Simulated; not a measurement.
The system is K(100).

The cell holds 7 atoms: 7 K. Cell: a = 5.230 Å, b = 5.230 Å, c = 33.690 Å, α = 90.0°, β = 90.0°, γ = 90.0°. Vacuum lies along c.

```xyz
7
Lattice="5.2300 0.0000 0.0000 0.0000 5.2300 0.0000 0.0000 0.0000 33.6900" Properties=species:S:1:pos:R:3
K     0.0000    0.0000    9.0000
K     2.6150    2.6150   11.6150
K     0.0000    0.0000   14.2300
K     2.6150    2.6150   16.8450
K     0.0000    0.0000   19.4600
K     2.6150    2.6150   22.0750
K     0.0000    0.0000   24.6900
```

Method: plane-wave DFT, PBE, built-in PAW. Run with metal K, face 100, setting cutoff 200 eV.

Running mean over 2.615 Å of the planar mean; the ramp of the sawtooth is left out.

What does the calculation give for the electron's electrostatic potential energy less the Fermi level against z?

In the vacuum the potential turns flat, and its height over the Fermi level, 2.26 eV, is the work function of the face beside that plateau.

Electron's electrostatic potential energy less the Fermi level against z:

```
z (Å)  electron's electrostatic potential energy less the Fermi level (eV)
    4                                                                 2.26
    5                                                                 2.23
    6                                                                 2.12
    7                                                                 1.64
    8                                                              0.00117
    9                                                               -0.760
   10                                                               -0.779
   11                                                               -0.727
   12                                                               -0.725
   13                                                               -0.735
   14                                                               -0.733
   15                                                               -0.734
   16                                                               -0.746
   17                                                               -0.751
   18                                                               -0.742
   19                                                               -0.733
   20                                                               -0.734
   21                                                               -0.733
   22                                                               -0.721
   23                                                               -0.739
   24                                                               -0.794
   25                                                               -0.674
   26                                                                0.564
   27                                                                 1.88
   28                                                                 2.17
   29                                                                 2.25
   30                                                                 2.26
```

Measured cost of this study's runs, whether or not they are used above (SCF, PBE, K, 7 atoms), all on 2 threads of Arm Neoverse N1, shared host:

| k-mesh | cutoff | runs | wall time |
| --- | --- | --- | --- |
| 8×8×1 | 200 eV | 1 | 26 s |
| 8×8×1 | 300 eV | 1 | 42 s |
| 8×8×1 | 420 eV | 5 | 67 to 92 s each |
| 8×8×1 | 600 eV | 1 | 2 min |
| 1×1×1 | 420 eV | 1 | 9 s |
| 3×3×1 | 420 eV | 1 | 20 s |
| 5×5×1 | 420 eV | 1 | 37 s |
| 12×12×1 | 420 eV | 1 | 2.1 min |

[Logs are printed without paths, hosts, clocks, repeated set-up lines and the standing remarks that a program may print on its own settings, such as how far it seeks lower states.]

[Hosts, paths, dates, database ids (printed as entryN), source tags and the programs' standing remarks are cut or masked in the printed files.]

[Maps of the electrostatic potential energy from the program leave out the sawtooth potential of an applied field or a dipole correction, so their vacuum need not be flat; planar profiles and work functions include it.]
